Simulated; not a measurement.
# One crystal, many levels of theory: GeS (puckered monolayer (GeS type)), part 2 of 2

Aim: the gap of GeS (puckered monolayer (GeS type)) at several levels of theory on one structure, with the time that each takes.

Density functionals, hybrids and G0W0, plane waves, PAW. Known limits of the many-body steps: finite bands, screening cutoff and k mesh; no spin-orbit coupling in G0W0; screening cutoff under 40 eV in some runs; crude mesh.

So far. Step 5 (PBE0 on the 6×6×1 mesh): Over mesh and listed points the gap is 2.365 eV, from k = (0.400, 0.000, 0.000) to k = (0.000, 0.400, 0.000). The least direct gap found is 2.537 eV, at k = (0.400, 0.000, 0.000). On the 6×6×1 mesh alone the same run gives 2.774 eV, so that mesh misses an edge of PBE0: 2.774 − 2.365 = +0.409 eV. PBE0 against HSE06: 2.365 − 1.771 = +0.594 eV, with the same mesh, files and cutoff, and both edges at the same k points.

In doubt: masses and optical values from hybrid runs of this build are listed as unsure (step 7), which bears on the screening that GW takes from such a start.

### 7. G0W0@HSE06, 6×6×1 mesh, 501 empty bands, screening to 66 eV

This step: G0W0 on HSE06, plane waves, PAW.

Input file input.yaml:

```yaml
crystal:
  lattice:
    - [3.9697421728, 0.0, 0.0]
    - [0.0, 3.7053960299, 0.0]
    - [0.0, 0.0, 28.0]
  atoms:
    - { symbol: Ge, position: [0.0914255249, 0.0, 0.5428873897] }
    - { symbol: S, position: [0.5085744751, 0.5, 0.5407494263] }
    - { symbol: Ge, position: [0.5914255249, 0.5, 0.4571126103] }
    - { symbol: S, position: [0.0085744751, 0.0, 0.4592505737] }
  periodic: [true, true, false]
kpoints:
  mp_grid: { grid: [6, 6, 1] }
hamiltonian:
  xc: hse06
scf:
  occupations: { method: fixed }
gw:
  n_empty_bands: 501
  ecut_chi: 66.0
  qp_bands: [v2, c2]
  qp_kpoints: band_edges
  screening: { model: contour_deformation }
```

Started as:

```sh
$ dft run input.yaml --threads 3 --pin off --max-ram 92160MiB --backend cuda --events-out ev --progress --plain --runs-dir out --devices 1 --max-vram 13GiB  # rebuilt from the run's record
```

Numbers of over 12 decimals in the logs are rounded to 6 here.

The log of the run:

```text
GPUs: using 1 of 1 available (devices: 1).
[...]
GPU FFT provider: cuFFT
GPU libraries: cuBLAS 13.8.2, cuFFT 12.4.0, cuSOLVER 12.3.4
Crystal: 4 atoms, lattice volume = 411.865 Å³
Basis set: ecut = 420 eV, 8021 PW (Γ)
Bands: 24, of which v1, the nominal top of the filled ones, is band 20 counted from 1 (19 counted from 0)
Symmetry: 4 space group operations
[...]
k-points: 16 of 36 (time reversal used)
[...]
1    21     -2.6087    -5.5471    -3.0094    -8.8232  0.7903    -2.3405    -2.3419  root
     1    22     -1.0111    -8.4887    -3.7186   -12.6305  0.7576    -0.5828    -0.5880  root
[...]
12    19     -5.2099   -15.3747     0.5907   -14.6448  0.7662    -5.3494    -5.3491  root
    12    20     -5.2099   -15.3747     0.5907   -14.6448  0.7662    -5.3494    -5.3491  root
    12    21     -2.3055    -9.6100    -2.9954   -13.0497  0.7734    -1.8575    -1.8612  root
    12    22     -2.3055    -9.6100    -2.9954   -13.0497  0.7734    -1.8575    -1.8612  root
[key lines of the parts left out:]
Free energy (F): -10397.426081 eV
Fermi energy:    -4.884615 eV
```

Elapsed: 3.9 min, on 1 × NVIDIA H100 80GB HBM3 (shared by 6 runs) with 3 threads of AMD EPYC 7R13 (Zen 3), shared host; peak memory 3.4 GiB.

Numbers from this step:

```yaml
bands_summed: 521
plane_waves_in_the_screening_matrix: 533
g0w0_gap_over_the_corrected_points: 2.442 eV
k_of_the_valence_top: 0.3333, 0, 0
k_of_the_conduction_bottom: 0, 0, 0
starting_gap_on_the_mesh: 2.117 eV
z_at_the_valence_top: 0.7643
z_at_the_conduction_bottom: 0.7918
least_direct_g0w0_gap_over_the_corrected_points: 2.811 eV
```

Over 9 of 16 irreducible mesh points the G0W0 gap is 2.442 eV, from k = (0.333, 0.000, 0.000) to k = Γ. The HSE06 gap of this run on the mesh is 2.117 eV. The two states that bound the G0W0 gap lie that far apart at the start, so the correction of the gap is 2.442 − 2.117 = +0.325 eV. G0W0@HSE06 against G0W0@LDA with 521 bands (a further run, in the table below): 2.442 − 2.081 = +0.361 eV, with the same mesh, files and cutoffs, and both edges at the same k points.

### 8. Gap and time by level

Each gap is the least one over the points named; times are wall times on shared hosts, not benchmarks. A G0W0 time includes the run's own self-consistent start. Runs with listed points see these and the mesh alone, so an edge that moves elsewhere is missed. Rows marked * are further runs, not shown as steps, whose inputs differ from the G0W0 step on the same start in the columns given; solver thresholds can differ too.

```
     level   mesh       files, cutoff  bands summed, screening                            points  gap (eV)             valence top      conduction bottom  least direct gap (eV)     time
       LDA  6×6×1  soft_2 PAW, 420 eV                        -                     mesh and path     1.173   (0.400, 0.000, 0.000)  (0.000, 0.400, 0.000)                  1.364     16 s
   LDA+SOC  6×6×1  soft_2 PAW, 420 eV                        -                     mesh and path     1.137   (0.400, 0.000, 0.000)  (0.000, 0.400, 0.000)                  1.356     13 s
     HSE06  6×6×1  soft_2 PAW, 420 eV                        -            mesh and listed points     1.771   (0.400, 0.000, 0.000)  (0.000, 0.400, 0.000)                  1.962     42 s
      PBE0  6×6×1  soft_2 PAW, 420 eV                        -            mesh and listed points     2.365   (0.400, 0.000, 0.000)  (0.000, 0.400, 0.000)                  2.537     35 s
 G0W0@LDA*  6×6×1  soft_2 PAW, 420 eV               197, 33 eV  10 of 16 irreducible mesh points     1.911   (0.333, 0.000, 0.000)                      Γ                  2.316     32 s
 G0W0@LDA*  6×6×1  soft_2 PAW, 420 eV               521, 66 eV  10 of 16 irreducible mesh points     2.081   (0.333, 0.000, 0.000)                      Γ                  2.409     83 s
  G0W0@LDA  6×6×1  soft_2 PAW, 420 eV             1098, 110 eV  10 of 16 irreducible mesh points     2.218   (0.333, 0.000, 0.000)                      Γ                  2.495  3.3 min
 G0W0@LDA*  8×8×1  soft_2 PAW, 420 eV               521, 66 eV  14 of 25 irreducible mesh points     1.877   (0.375, 0.000, 0.000)  (0.000, 0.375, 0.000)                  2.043  2.8 min
 G0W0@LDA*  2×2×1  soft_2 PAW, 420 eV               521, 66 eV     all 4 irreducible mesh points     1.881  (-0.500, 0.000, 0.000)                      Γ                  2.076     13 s
G0W0@HSE06  6×6×1  soft_2 PAW, 420 eV               521, 66 eV   9 of 16 irreducible mesh points     2.442   (0.333, 0.000, 0.000)                      Γ                  2.811  3.9 min
```

### 9. Summary of results

| Quantity | Value |
| --- | --- |
| LDA, over mesh and path | 1.173 eV |
| LDA+SOC, over mesh and path | 1.137 eV |
| HSE06, over mesh and listed points | 1.771 eV |
| PBE0, over mesh and listed points | 2.365 eV |
| G0W0@LDA (1098 bands, 6×6×1), over 10 of 16 irreducible mesh points | 2.218 eV |
| G0W0@HSE06, over 9 of 16 irreducible mesh points | 2.442 eV |
| known limits | finite bands, screening cutoff and k mesh; no spin-orbit coupling in G0W0; screening cutoff under 40 eV in some runs; crude mesh |

The rows run from 1.137 eV (LDA+SOC) to 2.442 eV (G0W0@HSE06). They differ in mesh, bands and screening cutoff of G0W0 and the points over which the gap was sought as well as in level, so only pairs that share these are like for like. LDA+SOC against LDA: 1.137 − 1.173 = −0.036 eV, with the same mesh, set of files (read in its fully relativistic form for the spin-orbit run) and cutoff, and both edges at the same k points. HSE06 against LDA: 1.771 − 1.173 = +0.598 eV, with the same mesh, files and cutoff, and both edges at the same k points. PBE0 against HSE06: 2.365 − 1.771 = +0.594 eV, with the same mesh, files and cutoff, and both edges at the same k points. G0W0@HSE06 against G0W0@LDA with 521 bands: 2.442 − 2.081 = +0.361 eV, with the same mesh, files and cutoffs, and both edges at the same k points. G0W0@LDA (1098 bands, 6×6×1) moves the gap of its own start on the mesh by 2.218 − 1.510 = +0.708 eV, between the same two levels. Over mesh and path, LDA puts the valence top at k = (0.400, 0.000, 0.000) and conduction bottom at k = (0.000, 0.400, 0.000), where no G0W0 correction was computed. The G0W0 gap over the whole zone is therefore not known from this run; at its settings it can only be equal to or under the 2.218 eV found, and no correction is carried over from another point. For the start itself the gap is 1.173 eV over mesh and path and 1.510 eV on the mesh of the G0W0 run. G0W0@HSE06 moves the gap of its own start on the mesh by 2.442 − 2.117 = +0.325 eV, between the same two levels. Over mesh and listed points, HSE06 puts the valence top at k = (0.400, 0.000, 0.000) and conduction bottom at k = (0.000, 0.400, 0.000), where no G0W0 correction was computed. The G0W0 gap over the whole zone is therefore not known from this run; at its settings it can only be equal to or under the 2.442 eV found, and no correction is carried over from another point. For the start itself the gap is 1.771 eV over mesh and listed points and 2.117 eV on the mesh of the G0W0 run. What spin-orbit coupling does to the G0W0 levels was not computed, so no sum with the G0W0 gap is formed. For G0W0@LDA: from 197 bands and 33 eV to 1098 bands and 110 eV the gap moves by 2.218 − 1.911 = +0.307 eV (rung by rung 1.911, 2.081, 2.218 eV); bands and screening cutoff rise together, so their parts are not told apart. A line in one over the bands through the two highest rungs gives 2.218 + (2.218 − 2.081) × 521 / (1098 − 521) = 2.342 eV, and through the pair below 2.081 + (2.081 − 1.911) × 197 / (521 − 197) = 2.184 eV. The two differ by 0.158 eV, not under the 0.030 eV asked, so the law does not hold well over these rungs and the limit is not known. The other G0W0 rows are shown at one basis each (521 bands), so their distance from the limit is not known here. With the 8×8×1 mesh in place of the 6×6×1 mesh and all else as in the G0W0@LDA row with 521 bands, the gap differs by 1.877 − 2.081 = −0.204 eV, and that of the start by 1.207 − 1.510 = −0.303 eV; an edge lies at another k point, so this need not be the shift of one pair of states. With the 2×2×1 mesh in place of the 6×6×1 mesh and all else as in the G0W0@LDA row with 521 bands, the gap differs by 1.881 − 2.081 = −0.200 eV, and that of the start by 1.823 − 1.510 = +0.313 eV; an edge lies at another k point, so this need not be the shift of one pair of states. The G0W0 runs are scalar-relativistic. G0W0 is shown with one set of atomic data (soft_2 PAW), so the error from the files is not known here. A screening cutoff under 40 eV is crude: G0W0@LDA with 197 bands at 33 eV. The 2×2×1 mesh is crude for this cell: the images of its supercell lie only 7 Å apart.

[Paths, hosts, dates, memory and timing lines, banners, echoed tables and standing remarks are left out of the program output.]

[Logs are printed without paths, hosts, clocks, repeated set-up lines and the standing remarks that a program may print on its own settings, such as how far it seeks lower states.]

[Runs of the session that timed out or met a known fault of the program may be left out.]

[Cells called generated may have been cut or substituted from an entry of the Crystallography Open Database or the Materials Project.]

[Hosts, paths, dates, database ids (printed as entryN), source tags and the programs' standing remarks are cut or masked in the printed files.]
